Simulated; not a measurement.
# Mixing energy and miscibility of wurtzite Ga₁₋ₓAlₓN from a one-parameter solution model

## What is wanted

Layers of Ga₁₋ₓAlₓN serve as barriers in transistors and as cladding in ultraviolet emitters, and both uses need a uniform composition. The group needs one interaction parameter for the mixing energy, a check of it at a composition left out of the fit, and a verdict on whether the alloy tends to separate into Ga-rich and Al-rich regions at a process temperature of 900 K.

## The model

Gallium and aluminium share one sublattice of wurtzite, and nitrogen fills the other. Let each cation site have $z$ neighbouring cation sites, and let the energy be a sum of pair energies $\varepsilon$ that don't depend on composition. If the sites are occupied at random, the energy per cation site is

$$E=\frac{z}{2}\left[(1-x)^2\varepsilon_{\mathrm{GaGa}}+x^2\varepsilon_{\mathrm{AlAl}}+2x(1-x)\varepsilon_{\mathrm{GaAl}}\right].$$

Subtracting the straight line between GaN and AlN leaves

$$\Delta H=\Omega\,x(1-x),\qquad \Omega=z\left[\varepsilon_{\mathrm{GaAl}}-\tfrac12(\varepsilon_{\mathrm{GaGa}}+\varepsilon_{\mathrm{AlAl}})\right].$$

In practice $\Omega$ is fitted to computed energies, so it also absorbs the strain of fitting two atoms of different size into one lattice. With the ideal entropy of random mixing on the cation sublattice, the free energy per cation site is

$$\Delta G=\Omega x(1-x)+k_BT\left[x\ln x+(1-x)\ln(1-x)\right].$$

Its curvature decides whether a uniform alloy is stable against small fluctuations of composition:

$$\frac{\partial^2\Delta G}{\partial x^2}=\frac{k_BT}{x(1-x)}-2\Omega.$$

Setting this to zero gives the spinodal. The first term is smallest at $x=\tfrac12$, so the spinodal closes there, at $T_c=\Omega/2k_B$.

The compositions of two coexisting phases follow from the common tangent, which is horizontal because $\Delta G$ is symmetric about $x=\tfrac12$:

$$\Omega(1-2x)+k_BT\ln\frac{x}{1-x}=0.$$

Above $T_c$ the only solution is $x=\tfrac12$, the single minimum of $\Delta G$, and there is no gap.

## Working

| quantity | symbol | value | unit | origin |
| --- | --- | --- | --- | --- |
| composition of the withheld cell | $x^*$ | 0.75 | – | imposed in the run |
| temperature of growth, anneal or use | $T$ | 900 | K | chosen condition |

Constants: $k_B$ = 8.6173×10⁻⁵ eV/K.

The mixing energies below are computed, each from one periodic cell with eight cation sites. With $w=x(1-x)$, the model is a straight line through the origin.

Energy above the straight line between the two end compounds, a mixed site, against w = x(1 − x) (computed: unnamed code, plane waves, PAW, r2SCAN, cells and atoms relaxed, 8 mixed sites a cell):

| x | w | ΔH (meV) | w² | w·ΔH |
| --- | --- | --- | --- | --- |
| 0.125 | 0.1094 | 3.6 | 0.01197 | 0.3938 |
| 0.250 | 0.1875 | 5.9 | 0.03516 | 1.1063 |
| 0.375 | 0.2344 | 8.2 | 0.05494 | 1.9221 |
| 0.500 | 0.2500 | 7.5 | 0.06250 | 1.8750 |
| 0.625 | 0.2344 | 8.5 | 0.05494 | 1.9924 |
| 0.875 | 0.1094 | 4.1 | 0.01197 | 0.4485 |
| sum |  |  | 0.23148 | 7.7381 |

Minimising $\sum(\Delta H-\Omega w)^2$ gives

$$\Omega=\frac{\sum w\,\Delta H}{\sum w^2}=\frac{7.7381\ \mathrm{meV}}{0.23148}=33.43\ \mathrm{meV}$$

per cation site. At the withheld composition, $x^*=0.75$, the model gives

$$\Delta H^*=33.43\times0.75\times0.25=6.27\ \mathrm{meV}.$$

The thermal energy at 900 K, with 1000 meV to the eV, is

$$k_BT=1000\times8.6173\times10^{-5}\times900=77.56\ \mathrm{meV}.$$

The free energy of mixing at $x^*$ is then

$$\Delta G^*=6.27+77.56\left[0.75\ln0.75+0.25\ln0.25\right]$$

$$=6.27+77.56\left[-0.2158-0.3466\right]=-37.3\ \mathrm{meV}.$$

The negative sign shows that the alloy is favoured over separate GaN and AlN. It doesn't exclude separation into two alloys of different composition; that is settled by the critical temperature,

$$T_c=\frac{33.43}{2000\times8.6173\times10^{-5}}=194\ \mathrm{K},$$

or equally by the curvature at $x=\tfrac12$, where it is smallest:

$$\Delta G''=4\times77.56-2\times33.43=243\ \mathrm{meV}.$$

The curvature is positive there and hence at every composition.

| quantity | this estimate | held against | unit | estimate less reference |
| --- | --- | --- | --- | --- |
| mixing energy at the withheld composition | 6.27 | 6.23 (a) | meV | +0.040 |

(a) Full calculation of the withheld cell: unnamed code, plane waves, PAW, r2SCAN, cells and atoms relaxed, 8 mixed sites a cell.

## Answer and doubt

The model alloy mixes at all compositions at 900 K. Its miscibility gap lies at temperatures where cations in a nitride are practically immobile, so it has no bearing on processing.

The withheld cell agrees with the parabola. The reference is a full calculation at the same level as the fitted rows, so the test concerns the interpolation in $x$ and not the accuracy of r2SCAN. The difference of 0.04 meV is also much smaller than the doubt of a prediction. In the table the cell at $x=0.5$ lies 0.7 and 1.0 meV below its two neighbours, where a parabola would put it above both. A cell with eight mixed sites represents a random alloy only roughly, and about 1 meV is the fair doubt for any one composition. Taken singly, the fitted rows give $\Omega$ between about 30 and 37 meV.

A symmetric parabola also misses a real effect: the larger Ga atom costs more energy in the smaller, stiffer lattice of AlN than Al costs in GaN. In all three mirror pairs of compositions, the withheld cell included, the Al-rich member is indeed higher, by 0.3 to 0.5 meV. The sign is as expected, but the size is below the scatter. The true gap should lean towards AlN.

For a given $\Omega$, the neglect of short-range order makes $T_c$ too high, by roughly a fifth if near-neighbour pairs dominate. Vibrational entropy usually lowers it further. In a layer held coherently to its substrate, the elastic energy of composition waves suppresses decomposition as well.

## What would do better

Several larger cells at each composition would reduce the scatter and allow a second, asymmetric parameter to be fitted. Phonon calculations for the alloy and both end compounds would supply the vibrational part of $\Delta G$. A calorimetric mixing enthalpy would test the functional itself.

## Use in growth and design

For choosing a growth or anneal temperature, the number says that bulk miscibility sets no limit at 900 K, and hotter growth only widens the margin. This use bears a very large error: since $T_c$ is proportional to $\Omega$, the parameter would have to be more than four times larger before a gap opened at 900 K. If a layer grown there shows composition fluctuations or ordering, the cause should be sought in surface kinetics, local strain or uneven supply of the metals.

In a thermodynamic model of growth, $\Delta H$ enters beside $k_BT$. A doubt of 1 meV is then little more than a hundredth of the thermal energy, and the one-parameter form is sufficient. It isn't sufficient for locating the low-temperature gap or its asymmetry.

Wall times in the study that this comes from, which may hold more runs than are used here (cell relaxation and bands, r2SCAN, 16 atoms, k-mesh 5×5×5, cutoff 600 eV), on shared hosts:

| formula | hardware | wall time |
| --- | --- | --- |
| GaN | 4 threads of Arm Neoverse V1 | 1.8 min |
| AlGa7N8 | 4 threads of Arm Neoverse V2 | 2.2 min |
| AlGa3N4 | 4 threads of Arm Neoverse V1 | 3.4 min |
| Al3Ga5N8 | 4 threads of Arm Neoverse V2 | 3.4 min |
| AlGaN2 | 4 threads of Arm Neoverse V2 | 3.7 min |
| Al5Ga3N8 | 4 threads of Arm Neoverse V2 | 3 min |
| Al3GaN4 | 4 threads of Arm Neoverse V1 | 2.4 min |
| Al7GaN8 | 4 threads of Arm Neoverse V2 | 68 s |
| AlN | 4 threads of Arm Neoverse V1 | 51 s |
